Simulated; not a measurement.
Computed results, one entry a study.

```cif
data_mos2
_symmetry_space_group_name_H-M 'P 1'
_symmetry_Int_Tables_number 1
_cell_length_a 3.1127
_cell_length_b 3.1127
_cell_length_c 29.5040
_cell_angle_alpha 90.000
_cell_angle_beta 90.000
_cell_angle_gamma 120.000
_cell_volume 247.57
loop_
_atom_site_label
_atom_site_type_symbol
_atom_site_fract_x
_atom_site_fract_y
_atom_site_fract_z
_atom_site_occupancy
Mo1 Mo 0.00000 0.00000 0.33894 1
S2 S 0.33333 0.66667 0.39336 1
S3 S 0.66667 0.33333 0.28452 1
_calc_subject 'MoS2 monolayer (1T): phonons and vibrational spectra'
_calc_method 'DFT PBEsol, scalar-relativistic, plane waves, PAW; PAW set soft_1'
_calc_program 'unnamed code'
_calc_settings_of_one_run 'cutoff 420 eV, 18×18×1 k-mesh, 6×6×1 q-mesh, Methfessel-Paxton occupations, smearing width 0.2 eV, PAW set soft 1'
_calc_cost '5 runs, 26 min in all on 4 threads of Arm Neoverse V1, shared host (the runs of this entry)'
_calc_notes 'Values taken over the cell’s volume include its vacuum. The program’s warnings: symmetry narrowed by fft grid and vibrations at or below zero. With no gap, or one that is small against the smearing, the frequencies hang on the k mesh and the smearing, most of all near Kohn anomalies. In a sheet or slab the interpolated bending branch near Γ is rough, since the rotational sum rule isn’t imposed. A semilocal functional can close a gap that the real compound would have, so the metallic treatment may be an artefact of the level. The PAW files were made for PBE and serve the other functionals too. The starting cell was built on a prototype and not taken from a measurement. These are harmonic frequencies at zero temperature: anharmonic shifts, linewidths and thermal expansion are left out.'
_calc_space_group_after_relaxation_within_0p01_a 'P-3m1'
_calc_area_per_atom '2.80 Å²'
_calc_electronic_character 'no gap on this mesh'
_calc_highest_optical_mode_at_the_zone_centre_no_lo_to_term '402 cm⁻¹'
_calc_lowest_optical_zone_centre_mode '240 cm⁻¹'
_calc_lowest_mode_on_the_q_mesh_acoustic_modes_at_gamma_apart '-289 cm⁻¹'
_calc_highest_frequency_on_the_path_or_at_a_solved_wavevector '402 cm⁻¹'
_calc_imaginary_modes_on_the_6x6x1_q_mesh 'yes'
```

[Logs are printed without paths, hosts, clocks, repeated set-up lines and the standing remarks that a program may print on its own settings, such as how far it seeks lower states.]

[Hosts, paths, dates, database ids (printed as entryN), source tags and the programs' standing remarks are cut or masked in the printed files.]
